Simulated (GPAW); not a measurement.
# 1T-IrS2 monolayer: work function by functional and basis, part 2 of 2

Wanted: work functions and dipole of 1T-IrS2 monolayer, with the cost of each level.

GPAW 26.7.0; GPAW, PAW setups; layer in a repeated cell with vacuum, relaxation of atoms and in-plane cell (the session's first sound run).

So far, upper work function (eV): step 3 (the slab's potential, PBE, GPAW) 5.86; step 5 (self-consistent run: xc = "LDA") 6.07; step 6 (OptPBE vdW: xc = "optPBE-vdW", GPAW, PAW setups, GPAW) 6.11; step 7 (self-consistent run: xc = "vdW-DF2", GPAW, PAW setups, GPAW) 6.26; step 8 (self-consistent run: xc = "revPBE") 5.78.

**9. Real-space grid: mode = "fd" (continued)**

The electrostatic potential energy of an electron (without an applied field's), less the Fermi level, planar mean by z:

| z (Å) | electrostatic potential energy of an electron (without an applied field's), less the Fermi level, planar mean (eV) |
| --- | --- |
| 0 | 5.87 |
| 1 | 5.87 |
| 2 | 5.87 |
| 3 | 5.87 |
| 4 | 5.87 |
| 5 | 5.87 |
| 6 | 5.87 |
| 7 | 5.79 |
| 8 | 4.04 |
| 9 | -14.7 |
| 10 | -15.5 |
| 11 | -9.97 |
| 12 | -0.109 |
| 13 | 5.59 |
| 14 | 5.85 |
| 15 | 5.86 |
| 16 | 5.86 |
| 17 | 5.86 |
| 18 | 5.86 |
| 19 | 5.86 |
| 20 | 5.86 |

The upper face's work function is 5.864 eV, against 5.865 eV in the first plane-wave PBE run at this geometry.

**10. Atomic orbitals: mode = "lcao"**

Atom-centred orbitals end a few angstrom from the surface, which tests how much the density's tail matters.

Input file run.py:

```python
import json
import numpy as np
from ase import Atoms
from gpaw import GPAW

slab = Atoms(
    ['S', 'Ir', 'S'],
    positions=[
        [1.78125, 1.02840, 9.00000],
        [0.00000, 0.00000, 10.19387],
        [-0.00000, 2.05681, 11.38774]],
    cell=[[3.56251, -0.0, 0.0], [-1.78125, 3.08522, 0.0], [0.0, 0.0, 20.3877]],
    pbc=[True, True, False])

slab.calc = GPAW(mode='lcao', basis='dzp', h=0.18, xc='PBE', kpts={'size': (9, 9, 1), 'gamma': True},
                 occupations={'name': 'fermi-dirac', 'width': 0.05}, nbands='120%',
                 convergence={'density': 1e-05}, maxiter=200,
                 poissonsolver={'dipolelayer': 'xy'},
                 symmetry={'tolerance': 1e-3}, txt='slab.txt')
result = {}
energy = slab.get_potential_energy()
fermi = slab.calc.get_fermi_level()
v = slab.calc.get_electrostatic_potential().mean((0, 1)) - fermi
n = slab.calc.get_pseudo_density().mean((0, 1))
L = slab.cell[2, 2]
z = np.arange(len(v)) * L / len(v)
low, high = slab.positions[:, 2].min(), slab.positions[:, 2].max()
below, above = np.interp([low - 6.8, high + 6.8], z, v)
slopes = [np.interp(x, z, np.gradient(v, z)) for x in (low - 6.8, high + 6.8)]
eps = np.array([[slab.calc.get_eigenvalues(k, s) for k in range(len(slab.calc.get_ibz_k_points()))]
                for s in range(slab.calc.get_number_of_spins())]) - fermi
top, bottom = eps[eps < 0].max(), eps[eps > 0].min()
dipole = slab.get_dipole_moment()[2]
print(f'energy {energy:.4f} eV, Fermi level {fermi:.4f} eV, dipole {dipole:.5f} e A')
print(f'potential 6.8 A off the faces, from the Fermi level: lower {below:.4f} eV, upper {above:.4f} eV')
print(f'slope of the potential there: lower {slopes[0]:.5f}, upper {slopes[1]:.5f} eV/A')
print(f'nearest levels on the mesh: {top:.4f} and {bottom:.4f} eV')
print('magnetic moment', round(slab.get_magnetic_moment(), 3))
result.update(energy=energy, fermi=fermi, dipole=dipole, below=below, above=above, slopes=slopes, edges=[top, bottom],
              z=z.tolist(), v=v.tolist(), n=n.tolist(), positions=slab.positions.tolist(),
              forces=slab.get_forces(apply_constraint=False).tolist(), moments=slab.get_magnetic_moments().tolist())
json.dump(result, open('result.json', 'w'))
```

The run is started by

```console
> OMP_NUM_THREADS=1 OPENBLAS_NUM_THREADS=1 python run.py
```

Wall time 30 s (1 thread of Arm Neoverse V1, shared host); peak memory 0.23 GiB.

This step gave:

* levels nearest the Fermi level on the mesh: -0.04155, 0.1177 eV from the Fermi level
* upper work function: 5.813 eV
* lower work function: 5.819 eV

Electrostatic potential energy of an electron (without an applied field's), less the Fermi level, planar mean against z:

| z (Å) | electrostatic potential energy of an electron (without an applied field's), less the Fermi level, planar mean (eV) |
| --- | --- |
| 0.0 | 5.82 |
| 0.5 | 5.82 |
| 1.0 | 5.82 |
| 1.5 | 5.82 |
| 2.0 | 5.82 |
| 2.5 | 5.82 |
| 3.0 | 5.82 |
| 3.5 | 5.82 |
| 4.0 | 5.82 |
| 4.5 | 5.82 |
| 5.0 | 5.82 |
| 5.5 | 5.82 |
| 6.0 | 5.82 |
| 6.5 | 5.81 |
| 7.0 | 5.77 |
| 7.5 | 5.49 |
| 8.0 | 4.05 |
| 8.5 | -2.40 |
| 9.0 | -14.8 |
| 9.5 | -9.41 |
| 10.0 | -15.7 |
| 10.5 | -13.8 |
| 11.0 | -10.1 |
| 11.5 | -13.2 |
| 12.0 | -0.122 |
| 12.5 | 4.58 |
| 13.0 | 5.59 |
| 13.5 | 5.78 |
| 14.0 | 5.81 |
| 14.5 | 5.81 |
| 15.0 | 5.81 |
| 15.5 | 5.81 |
| 16.0 | 5.81 |
| 16.5 | 5.81 |
| 17.0 | 5.81 |
| 17.5 | 5.81 |
| 18.0 | 5.81 |
| 18.5 | 5.81 |
| 19.0 | 5.81 |
| 19.5 | 5.81 |
| 20.0 | 5.81 |

The upper face's work function is 5.813 eV, against 5.865 eV in the first plane-wave PBE run at this geometry.

**11. All levels side by side**

Times are for 1 thread of Arm Neoverse V1, shared host. The series side by side:

| no. | run | upper work function (eV) | lower work function (eV) | time | memory (GiB) |
| --- | --- | --- | --- | --- | --- |
| 1 | pw | 5.865 | 5.872 | 29 s | 0.19 |
| 2 | RPBE | 5.792 | 5.798 | 29 s | 0.19 |
| 3 | LDA | 6.066 | 6.073 | 26 s | 0.18 |
| 4 | optPBE vdW | 6.109 | 6.115 | 39 s | 0.35 |
| 5 | vdW DF2 | 6.256 | 6.263 | 37 s | 0.35 |
| 6 | revPBE | 5.783 | 5.789 | 29 s | 0.19 |
| 7 | fd | 5.864 | 5.870 | 74 s | 0.37 |
| 8 | lcao | 5.813 | 5.819 | 30 s | 0.23 |

**12. Side by side**

Results and costs are gathered.

This step: comparison of work functions, dipole and cost (GPAW 26.7.0).

Ladder, by row:

| step | code | work function, upper (eV) | work function, lower (eV) | dipole (e Å) | wall time (s) | peak memory (GiB) | threads |
| --- | --- | --- | --- | --- | --- | --- | --- |
| pw | GPAW | 5.865 | 5.872 | 4.52e-4 | 29.29 | 0.19 | 1 |
| RPBE | GPAW | 5.792 | 5.798 | 4.52e-4 | 29.13 | 0.19 | 1 |
| LDA | GPAW | 6.066 | 6.073 | 4.51e-4 | 25.92 | 0.18 | 1 |
| optPBE-vdW | GPAW | 6.109 | 6.115 | 4.52e-4 | 39.25 | 0.35 | 1 |
| vdW-DF2 | GPAW | 6.256 | 6.263 | 4.52e-4 | 36.68 | 0.35 | 1 |
| revPBE | GPAW | 5.783 | 5.789 | 4.52e-4 | 28.96 | 0.19 | 1 |
| fd | GPAW | 5.864 | 5.87 | 4.43e-4 | 73.75 | 0.37 | 1 |
| lcao | GPAW | 5.813 | 5.819 | 4.43e-4 | 30 | 0.23 | 1 |

**13. Results**

```yaml
work_function_upper_and_lower_face: 5.865 and 5.872 eV
dipole_along_the_normal: 4.5e-4 e Å
```

With plane waves and PBE the work function is 5.86 eV on the upper face and 5.87 eV on the lower. Over the sound runs of the table the upper face's work function spans 5.783 (revPBE) to 6.256 eV (vdW-DF2). The starting lattice was a guess from atomic radii; the relaxation moved it by 6 %. The small printed dipole stands for a step of -7.4 meV from the lower to the upper face, and the probes find -6.6 meV; values this small are near the numerical noise of both. The cell holds an odd number of electrons, so without spin polarisation it must come out metallic and without a moment, whatever its true state. The layer's cell and atoms come from the relaxation; spin-orbit coupling and temperature are left out.

[Logs are printed without paths, hosts, clocks, repeated set-up lines and the standing remarks that a program may print on its own settings, such as how far it seeks lower states.]

[Hosts, paths, dates, database ids (printed as entryN), source tags and the programs' standing remarks are cut or masked in the printed files.]
